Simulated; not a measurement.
# Simulated STM of Au(310)

Wanted: filled- and empty-state images of Au(310).

Method: plane-wave DFT, PBE-D3(BJ), built-in PAW, in the first sound run; inputs show where later runs differ.

This is a report of a sequence of runs, with most program output left out.

## Step 1: The starting structure

The cell holds 14 atoms: 14 Au. Its edges and angles: a = 4.080 Å, b = 6.451 Å, c = 25.386 Å, α = 90.0°, β = 90.0°, γ = 90.0°. Vacuum lies along c.

## Step 2: Relaxation

The structure is relaxed first, because levels and dipoles at a surface follow the positions of the outer atoms.

File input.yaml:

```yaml
crystal:
  lattice:
    - [4.08, 0.0, 0.0]
    - [0.0, 6.45104643, 0.0]
    - [0.0, 0.0, 25.3863603548]
  atoms:
    - { symbol: Au, position: [0.5, 0.9, 0.3348254685] }
    - { symbol: Au, position: [0.0, 0.2, 0.3602369349] }
    - { symbol: Au, position: [0.5, 0.5, 0.3856484013] }
    - { symbol: Au, position: [0.0, 0.8, 0.4110598677] }
    - { symbol: Au, position: [0.5, 0.1, 0.436471334] }
    - { symbol: Au, position: [0.0, 0.4, 0.4618828004] }
    - { symbol: Au, position: [0.5, 0.7, 0.4872942668] }
    - { symbol: Au, position: [0.0, 0.0, 0.5127057332] }
    - { symbol: Au, position: [0.5, 0.3, 0.5381171996] }
    - { symbol: Au, position: [0.0, 0.6, 0.563528666] }
    - { symbol: Au, position: [0.5, 0.9, 0.5889401323] }
    - { symbol: Au, position: [0.0, 0.2, 0.6143515987] }
    - { symbol: Au, position: [0.5, 0.5, 0.6397630651] }
    - { symbol: Au, position: [0.0, 0.8, 0.6651745315] }
kpoints:
  mp_grid: { grid: [7, 5, 1] }
hamiltonian:
  xc: pbe
  dispersion: d3bj
scf:
  occupations: { method: fermi_dirac, width: 0.1 }
  convergence: { dr2_threshold: 1.0e-08 }
efield:
  axis: 3
  dipole_correction: true
  ramp_position: 0.97
  ramp_width: 0.06
relax:
  f_tol: 0.015
  max_steps: 90
  constraints: [{ sites: [0, 1, 2, 3] }]
output:
  write_potential: true
  write_density: true
  volumetric_format: npy
```

Command:

```console
> dft run input.yaml --threads 4 --pin off --max-ram 12288MiB --backend cpu --events-out ev --progress --plain --runs-dir out
```

The job ended after 3.3 min (4 threads of Arm Neoverse V1, shared host; peak memory 2.5 GiB).

Relaxation path:

| step | energy less that of the first step (eV) | largest force component (eV/Å) |
| --- | --- | --- |
| 1 | 0.0000 | 0.5472 |
| 2 | -0.1366 | 0.1424 |
| 3 | -0.1512 | 0.0397 |
| 4 | -0.1520 | 0.0102 |

Forces are held to the 2 operations that the run works with; a distortion that breaks them can't arise in this run.

The atoms that moved most (Å):

| atom | dx | dy | dz | length |
| --- | --- | --- | --- | --- |
| Au12 | 0.000 | 0.087 | 0.278 | 0.291 |
| Au11 | 0.000 | 0.160 | 0.192 | 0.250 |
| Au13 | 0.000 | 0.025 | 0.110 | 0.112 |
| Au8 | 0.000 | 0.033 | 0.098 | 0.103 |
| Au7 | 0.000 | 0.065 | 0.080 | 0.103 |
| Au9 | 0.000 | 0.022 | 0.076 | 0.079 |
| Au6 | 0.000 | 0.039 | 0.040 | 0.056 |
| Au5 | 0.000 | 0.030 | 0.039 | 0.049 |

The relaxed structure:

```cif
data_structure
_symmetry_space_group_name_H-M 'P 1'
_symmetry_Int_Tables_number 1
_cell_length_a 4.0800
_cell_length_b 6.4510
_cell_length_c 25.3864
_cell_angle_alpha 90.000
_cell_angle_beta 90.000
_cell_angle_gamma 90.000
_cell_volume 668.18
loop_
_atom_site_label
_atom_site_type_symbol
_atom_site_fract_x
_atom_site_fract_y
_atom_site_fract_z
_atom_site_occupancy
Au1 Au 0.50000 0.90000 0.33483 1
Au2 Au 0.00000 0.20000 0.36024 1
Au3 Au 0.50000 0.50000 0.38565 1
Au4 Au 0.00000 0.80000 0.41106 1
Au5 Au 0.50000 0.10459 0.43801 1
Au6 Au 0.00000 0.40612 0.46346 1
Au7 Au 0.50000 0.71009 0.49045 1
Au8 Au 0.00000 0.00505 0.51656 1
Au9 Au 0.50000 0.30346 0.54110 1
Au10 Au 0.00000 0.60091 0.56533 1
Au11 Au 0.50000 0.92476 0.59651 1
Au12 Au 0.00000 0.21341 0.62531 1
Au13 Au 0.50000 0.50394 0.64408 1
Au14 Au 0.00000 0.79600 0.66401 1
```

This step gave:

```
energy at zero smearing        : -184094.2327 eV
work function, upper face      : 5.038 eV
work function, lower face      : 4.988 eV
dipole along the normal        : -0.007343 e·Å
step between the vacuum levels : 0.05048 eV
```

The relaxation took 4 steps and lowered the energy by 0.15 eV; the largest force on the free atoms ends at 0.010 eV/Å.

The work function of the upper face is 5.04 eV.

## Step 3: Band densities for the images

This step: plane-wave DFT, PBE-D3(BJ), built-in PAW; Tersoff-Hamann images.

In the Tersoff-Hamann model the current follows the density of the states between the Fermi level and the bias, at the tip's place. That density is a faint tail, so the mesh is dense, empty bands are added and converged tightly, and narrow windows give the spectrum.

File input.yaml:

```yaml
crystal:
  lattice:
    - [4.08, 0.0, 0.0]
    - [0.0, 6.45104643, 0.0]
    - [0.0, 0.0, 25.3863603548]
  atoms:
    - { symbol: Au, position: [0.5, 0.9, 0.3348254685] }
    - { symbol: Au, position: [0.0, 0.2, 0.3602369349] }
    - { symbol: Au, position: [0.5, 0.5, 0.3856484013] }
    - { symbol: Au, position: [0.0, 0.8, 0.4110598677] }
    - { symbol: Au, position: [0.5, 0.1045933135, 0.4380103046] }
    - { symbol: Au, position: [0.0, 0.4061151731, 0.4634627082] }
    - { symbol: Au, position: [0.5, 0.7100868643, 0.4904464991] }
    - { symbol: Au, position: [0.0, 0.0050517856, 0.516560686] }
    - { symbol: Au, position: [0.5, 0.3034604754, 0.5410955207] }
    - { symbol: Au, position: [0.0, 0.6009120155, 0.5653325459] }
    - { symbol: Au, position: [0.5, 0.9247622694, 0.5965085554] }
    - { symbol: Au, position: [0.0, 0.2134140497, 0.6253106839] }
    - { symbol: Au, position: [0.5, 0.5039395766, 0.6440772731] }
    - { symbol: Au, position: [0.0, 0.7960006317, 0.6640084995] }
kpoints:
  mp_grid: { grid: [14, 10, 1] }
hamiltonian:
  xc: pbe
  dispersion: d3bj
scf:
  occupations: { method: fermi_dirac, width: 0.05 }
  convergence: { dr2_threshold: 1.0e-09 }
  n_extra_bands: 28
efield:
  axis: 3
  dipole_correction: true
  ramp_position: 0.97
  ramp_width: 0.06
output:
  band_densities:
    - { e_range: [-0.1, 0] }
    - { e_range: [-0.5, 0] }
    - { e_range: [-1.0, 0] }
    - { e_range: [0, 0.1] }
    - { e_range: [0, 0.5] }
    - { e_range: [0, 1.0] }
    - { e_range: [-2.0, -1.8] }
    - { e_range: [-1.8, -1.6] }
    - { e_range: [-1.6, -1.4] }
    - { e_range: [-1.4, -1.2] }
    - { e_range: [-1.2, -1.0] }
    - { e_range: [-1.0, -0.8] }
    - { e_range: [-0.8, -0.6] }
    - { e_range: [-0.6, -0.4] }
    - { e_range: [-0.4, -0.2] }
    - { e_range: [-0.2, 0.0] }
    - { e_range: [0.0, 0.2] }
    - { e_range: [0.2, 0.4] }
    - { e_range: [0.4, 0.6] }
    - { e_range: [0.6, 0.8] }
    - { e_range: [0.8, 1.0] }
    - { e_range: [1.0, 1.2] }
    - { e_range: [1.2, 1.4] }
    - { e_range: [1.4, 1.6] }
    - { e_range: [1.6, 1.8] }
    - { e_range: [1.8, 2.0] }
  band_residual_tolerance: 0.0001
  dos: { projected: true, e_range: [-5, 4] }
  write_potential: true
  write_density: true
  volumetric_format: npy
```

It took 5.2 min on 4 threads; peak memory 5.8 GiB; 21 min of CPU time.

Numbers from this step:

| Quantity | Value |
| --- | --- |
| energy at zero smearing | -184094.2272 eV |
| work function, upper face | 5.051 eV |
| work function, lower face | 5.000 eV |
| dipole along the normal | -0.007407 e·Å |
| decay constant at -0.1 V | 1.223 Å⁻¹ |
| decay constant at -0.5 V | 1.232 Å⁻¹ |
| decay constant at -1 V | 1.241 Å⁻¹ |
| decay constant at +0.1 V | 1.247 Å⁻¹ |
| decay constant at +0.5 V | 1.218 Å⁻¹ |
| decay constant at +1 V | 1.160 Å⁻¹ |
| step between the vacuum levels | 0.05092 eV |

Tip height over the top atom over a1 and a2. Constant current at the density 2.269e-05 e/Å^3, sample bias +0.1 V.

Values in Å, 12 rows by 16 columns, each cell a mean:
```
2.76 2.74 2.71 2.66 2.60 2.53 2.45 2.40 2.39 2.42 2.49 2.56 2.63 2.69 2.73 2.75
2.86 2.85 2.82 2.77 2.71 2.65 2.59 2.54 2.53 2.56 2.61 2.68 2.74 2.79 2.83 2.85
2.88 2.87 2.84 2.80 2.74 2.68 2.62 2.58 2.57 2.60 2.65 2.71 2.77 2.82 2.86 2.88
2.83 2.81 2.79 2.74 2.69 2.63 2.57 2.54 2.53 2.55 2.60 2.66 2.72 2.77 2.80 2.82
2.70 2.68 2.66 2.61 2.56 2.51 2.46 2.42 2.42 2.44 2.48 2.53 2.59 2.64 2.67 2.69
2.50 2.49 2.47 2.43 2.39 2.35 2.31 2.28 2.28 2.29 2.32 2.37 2.41 2.45 2.48 2.50
2.30 2.29 2.27 2.24 2.21 2.19 2.16 2.15 2.15 2.15 2.17 2.20 2.23 2.26 2.28 2.30
2.18 2.17 2.15 2.12 2.09 2.05 2.03 2.02 2.02 2.02 2.04 2.07 2.10 2.13 2.16 2.18
2.18 2.17 2.13 2.09 2.03 1.97 1.92 1.89 1.88 1.90 1.95 2.00 2.06 2.11 2.15 2.18
2.27 2.26 2.22 2.16 2.08 1.99 1.90 1.83 1.82 1.86 1.94 2.03 2.12 2.19 2.24 2.27
2.44 2.42 2.38 2.32 2.24 2.14 2.04 1.96 1.94 1.99 2.09 2.19 2.28 2.35 2.41 2.43
2.64 2.62 2.58 2.53 2.46 2.37 2.29 2.22 2.21 2.25 2.33 2.41 2.49 2.56 2.60 2.63
```
Columns: a1 from 0 to 0.967; rows upwards: a2 from 0 to 0.978.

Tip height over the top atom over a1 and a2. Constant current at the density 1.252e-05 e/Å^3, sample bias +1 V.

Ten even steps from '0' (3.58 Å) to '9' (4.26 Å):
```
777776666555554445555566667777
888887777666666566666677778888
999988888777776667777788888999
999999988887777777778888999999
999999998888888788888889999999
999999999888888888888899999999
999999999888888888888899999999
999999888888888888888888899999
888888888887777777778888888888
777777777777777777777777777777
666666666666666666666666666666
555555555555555555555555555555
444444444444444444444444444444
333333333333333333333333333333
222222222222222222222222222222
111111111111111111111111111111
111111000000000000000000011111
111110000000000000000000001111
111111110000000000000001111111
222222221111000000011112222222
444433332222111111122223333444
555555444433332223333444455555
666666655554444444445555666666
```
Columns: a1 from 0 to 0.967; rows upwards: a2 from 0 to 0.978.

Tip height over the top atom over a1 and a2. Constant current at the density 1.918e-04 e/Å^3, sample bias -0.5 V.

Values in Å, 12 rows by 16 columns, each cell a mean:
```
2.75 2.74 2.71 2.66 2.60 2.53 2.46 2.41 2.40 2.43 2.49 2.56 2.63 2.68 2.72 2.75
2.86 2.85 2.82 2.77 2.71 2.64 2.58 2.53 2.52 2.55 2.61 2.67 2.74 2.79 2.83 2.86
2.87 2.86 2.83 2.79 2.73 2.67 2.61 2.56 2.55 2.58 2.63 2.70 2.76 2.81 2.85 2.87
2.79 2.78 2.75 2.72 2.67 2.61 2.57 2.53 2.53 2.55 2.59 2.64 2.69 2.74 2.77 2.79
2.62 2.61 2.60 2.57 2.54 2.51 2.49 2.48 2.47 2.48 2.50 2.53 2.56 2.58 2.60 2.62
2.38 2.38 2.39 2.39 2.40 2.41 2.41 2.42 2.42 2.42 2.41 2.40 2.40 2.39 2.39 2.38
2.16 2.18 2.20 2.24 2.27 2.30 2.33 2.34 2.35 2.34 2.32 2.29 2.26 2.22 2.19 2.17
2.07 2.08 2.10 2.13 2.17 2.20 2.22 2.23 2.24 2.23 2.21 2.18 2.15 2.12 2.09 2.08
2.10 2.10 2.10 2.10 2.10 2.10 2.11 2.11 2.11 2.11 2.11 2.10 2.10 2.10 2.10 2.10
2.21 2.20 2.18 2.15 2.12 2.08 2.05 2.03 2.03 2.04 2.07 2.10 2.13 2.17 2.19 2.21
2.40 2.38 2.35 2.31 2.25 2.19 2.14 2.10 2.09 2.11 2.16 2.22 2.28 2.33 2.37 2.39
2.62 2.60 2.57 2.52 2.46 2.39 2.32 2.28 2.27 2.30 2.35 2.42 2.49 2.55 2.59 2.61
```
Columns: a1 from 0 to 0.967; rows upwards: a2 from 0 to 0.978.

Tip height over the top atom over a1 and a2. Constant current at the density 3.289e-04 e/Å^3, sample bias -1 V.

Ten even steps from '_' (1.95 Å) to '@' (2.87 Å):
```
############******++++======------======++++******##########
%%%%%%%%%%%%######****++++++======++++++****######%%%%%%%%%%
@@@@@@@@@@%%%%%%####******++++++++++******####%%%%%%@@@@@@@@
@@@@@@@@@@@@%%%%%%######**************######%%%%%%@@@@@@@@@@
@@@@@@@@@@@@@@%%%%%%######**********######%%%%%%@@@@@@@@@@@@
@@@@@@@@@@@@%%%%%%%%######**********######%%%%%%%%@@@@@@@@@@
@@@@@@@@@@%%%%%%%%########**********########%%%%%%%%@@@@@@@@
%%%%%%%%%%%%%%########******************########%%%%%%%%%%%%
##################**************************################
************************************************************
++++++++++++++++++++++++++++++++++++++++++++++++++++++++++++
====================++++++++++++++++++++++==================
::::------------==============================------------::
::::::::::::::------------==========------------::::::::::::
............::::::::::::--------------::::::::::::..........
....................::::::::::::::::::::::..................
............................................................
................______________________________..............
::::::::..........__________________________..........::::::
--------::::::::......__________________......::::::::------
==========------::::::......______......::::::------========
++++++++++++======----::::::::..::::::::----======++++++++++
######********++++++====--------------====++++++********####
```
Columns: a1 from 0 to 0.967; rows upwards: a2 from 0 to 0.978.

Density over a1 and a2. Constant height 4 Å over the top atom, sample bias -0.1 V.

Ten even steps from '0' (0.82 × 1e-6 e/Å³) to '9' (3.45 × 1e-6 e/Å³):
```
666665555444433333444455556666
887777666555444444455566677778
999888777665555555556677788899
999998887766655555666778889999
999998887766666566666778889999
999988877766665556666777888999
888887776665555555556667778888
777666665555544444555556666677
555555544444444444444444555555
444443333333333333333333334444
222222222222222222222222222222
111111111111111111111111111111
001111111111111111111111111110
000000000000000000000000000000
000000000000000000000000000000
000000000000000000000000000000
000000000000000000000000000000
000000000000000000000000000000
111110000000000000000000001111
221111111111111111111111111112
333322222221111111112222222333
444443333322222222222333334444
555555544433333333333444555555
```
Columns: a1 from 0 to 0.967; rows upwards: a2 from 0 to 0.978.

Table of local density of states 4 A over the top atom by energy, zero at the Fermi level; values in e/(Å³ eV):

| energy (eV) | mean over the cell | over Au (atom 14) |
| --- | --- | --- |
| -1.90 | 3.4e-6 | 8.4e-6 |
| -1.70 | 3.2e-6 | 7.9e-6 |
| -1.50 | 2.9e-6 | 7.0e-6 |
| -1.30 | 2.9e-6 | 6.5e-6 |
| -1.10 | 3.5e-6 | 7.6e-6 |
| -0.90 | 8.3e-6 | 1.5e-5 |
| -0.70 | 6.7e-6 | 1.2e-5 |
| -0.50 | 6.9e-6 | 1.2e-5 |
| -0.30 | 9.4e-6 | 1.8e-5 |
| -0.10 | 1.2e-5 | 2.3e-5 |
| -0.05 | 1.8e-5 | 3.4e-5 |
| 0.05 | 5.8e-6 | 1.2e-5 |
| 0.10 | 4.1e-6 | 8.4e-6 |
| 0.30 | 1.4e-5 | 2.9e-5 |
| 0.50 | 1.1e-5 | 2.1e-5 |
| 0.70 | 1.1e-5 | 2.2e-5 |
| 0.90 | 2.2e-5 | 3.9e-5 |
| 1.10 | 3.7e-5 | 5.8e-5 |
| 1.30 | 4.1e-5 | 6.7e-5 |
| 1.50 | 4.9e-5 | 8.3e-5 |
| 1.70 | 5.3e-5 | 9.2e-5 |
| 1.90 | 6.7e-5 | 1.4e-4 |

States from 0 to 0.5 eV. Planar mean of the window's density against height over the top atom:

| height over the top atom (Å) | planar mean of the window's density (e/Å³) |
| --- | --- |
| 1.50 | 0.00142 |
| 1.75 | 8.5e-4 |
| 2.00 | 4.9e-4 |
| 2.25 | 2.8e-4 |
| 2.50 | 1.6e-4 |
| 2.75 | 9.0e-5 |
| 3.00 | 5.0e-5 |
| 3.25 | 2.7e-5 |
| 3.50 | 1.5e-5 |
| 3.75 | 8.2e-6 |
| 4.00 | 4.5e-6 |
| 4.25 | 2.4e-6 |
| 4.50 | 1.3e-6 |
| 4.75 | 7.1e-7 |
| 5.00 | 3.8e-7 |
| 5.25 | 2.1e-7 |
| 5.50 | 1.1e-7 |
| 5.75 | 6.1e-8 |
| 6.00 | 3.3e-8 |
| 6.25 | 1.8e-8 |
| 6.50 | 9.7e-9 |
| 6.75 | 5.2e-9 |
| 7.00 | 2.8e-9 |

Projected DOS per atom over height of the atomic layer and energy from the Fermi level. Layers: Au Au Au Au Au Au Au Au Au Au Au Au Au Au from below.

Ten even steps from '0' (0.08 states/eV) to '9' (4.01 states/eV), each cell a mean:
```
00000000000000
00000000000000
00000000000000
00000000000000
00000000000000
00000000000000
00000000000000
00000000000000
00000000000000
00000000000000
00000000000000
00000000000000
10000000000111
32222122122223
97666655655668
98655444455778
86653455445677
66644444444665
66544444434565
66655566544546
45564556555555
24564554556454
```
Columns: height of the atomic layer (Å) from 8.5 to 16.9 (not evenly spaced); rows upwards: energy from the Fermi level (eV) from -4.97 to 3.92.

Band density in the cb plane at fractional x = 0.000, with atoms of Au within 0.2 Å of it.

Ten steps, logarithmic in the rise over the least value, from '0' (0.00 × 1e-2 Å⁻³) to '9' (2.12 × 1e-2 Å⁻³), each cell a mean:
```
00122333322344443357876543334456654321000000
00122333223676554346655443234565765321000000
00112333225898654444544443236797776421000000
00112232224799865433444444236898775421000000
00011222234678764333445666425676665321000000
00011122233455554333467988633455554311000000
00001122233344444444578998632344443210000000
00001122233333455554578887533333332110000000
00001123333334577765456665433333321100000000
00011233444445689975444554444433221000000000
00012345555445789875433444444444321000000000
00012456666544666654333334665554321000000000
00113456787533445544333324788665321000000000
00123466898633344434444324789655421100000000
00123456776533333335665434567654432100000000
00123445655323333357766544444555432110000000
00122344443233333368976544444455543210000000
```
Columns run along c (16.0 Å, from fractional 0.23 to 0.86 of the cell), rows up along b (6.5 Å). Atoms in or near the plane, at fractional coordinates: Au at (0.36, 0.20), Au at (0.41, 0.80), Au at (0.46, 0.41), Au at (0.52, 0.01), Au at (0.57, 0.60), Au at (0.63, 0.21), Au at (0.66, 0.80).

Band density in the cb plane at fractional x = 0.000, with atoms of Au within 0.2 Å of it.

Values in Å⁻³, 9 rows by 16 columns, each cell a mean:
```
0.000 0.002 0.004 0.004 0.013 0.007 0.008 0.029 0.008 0.003 0.007 0.015 0.007 0.001 0.000 0.000
0.000 0.001 0.003 0.006 0.043 0.017 0.004 0.006 0.005 0.003 0.022 0.037 0.012 0.001 0.000 0.000
0.000 0.001 0.002 0.004 0.020 0.014 0.004 0.007 0.021 0.010 0.011 0.021 0.008 0.001 0.000 0.000
0.000 0.001 0.001 0.003 0.004 0.006 0.005 0.012 0.055 0.021 0.003 0.006 0.003 0.000 0.000 0.000
0.000 0.001 0.002 0.004 0.004 0.020 0.025 0.007 0.019 0.008 0.004 0.003 0.001 0.000 0.000 0.000
0.000 0.001 0.006 0.009 0.005 0.031 0.037 0.005 0.004 0.006 0.009 0.005 0.001 0.000 0.000 0.000
0.000 0.002 0.012 0.030 0.006 0.007 0.010 0.004 0.003 0.017 0.028 0.009 0.001 0.000 0.000 0.000
0.000 0.002 0.012 0.034 0.006 0.003 0.005 0.012 0.005 0.013 0.029 0.009 0.002 0.000 0.000 0.000
0.000 0.002 0.006 0.008 0.003 0.003 0.010 0.038 0.010 0.005 0.008 0.007 0.003 0.000 0.000 0.000
```
Columns run along c (16.0 Å, from fractional 0.23 to 0.86 of the cell), rows up along b (6.5 Å). Atoms in or near the plane, at fractional coordinates: Au at (0.36, 0.20), Au at (0.41, 0.80), Au at (0.46, 0.41), Au at (0.52, 0.01), Au at (0.57, 0.60), Au at (0.63, 0.21), Au at (0.66, 0.80).

Band density in the cb plane at fractional x = 0.000, with atoms of Au within 0.2 Å of it.

Ten steps, logarithmic in the rise over the least value, from '0' (0.00 Å⁻³) to '9' (0.13 Å⁻³), each cell a mean:
```
00122344334555443468986543333456654210000000
00122333345777644456765433234677765321000000
00112333345898754344554433236898775421000000
00112233345799864333444444237898775421000000
00011222334678764333456766436787665321000000
00011122233466554334568988634566654210000000
00001112233344444444579998633455543210000000
00001122233333466544578987533344432110000000
00001123333334588775456776433333321100000000
00011234444345789985444554444443321100000000
00012345555445789975433334555544321000000000
00012456676544677864433334676654321000000000
00123467788533455554433335798665421000000000
00123567898743334444544334799765421100000000
00123456787632333456765434678765421100000000
00123455665433333468876444556554432100000000
00123344444334333478986543444455443210000000
```
Columns run along c (16.0 Å, from fractional 0.23 to 0.86 of the cell), rows up along b (6.5 Å). Atoms in or near the plane, at fractional coordinates: Au at (0.36, 0.20), Au at (0.41, 0.80), Au at (0.46, 0.41), Au at (0.52, 0.01), Au at (0.57, 0.60), Au at (0.63, 0.21), Au at (0.66, 0.80).

By hand: a state at energy E under a flat barrier decays with κ = 0.512 √(barrier in eV) Å⁻¹. For the window at +0.1 V the mean barrier is 5.05 − (+0.05) = 5.00 eV, so κ = 1.15 Å⁻¹ for states at the zone centre; the fit gives 1.25 Å⁻¹. It is larger, as for states with momentum along the surface, which decay faster.

Over the biases and setpoints the corrugation runs from 0.53 to 1.2 Å.

(Continued in part 2 of 2.)

[Logs are printed without paths, hosts, clocks, repeated set-up lines and the standing remarks that a program may print on its own settings, such as how far it seeks lower states.]

[Hosts, paths, dates, database ids (printed as entryN), source tags and the programs' standing remarks are cut or masked in the printed files.]
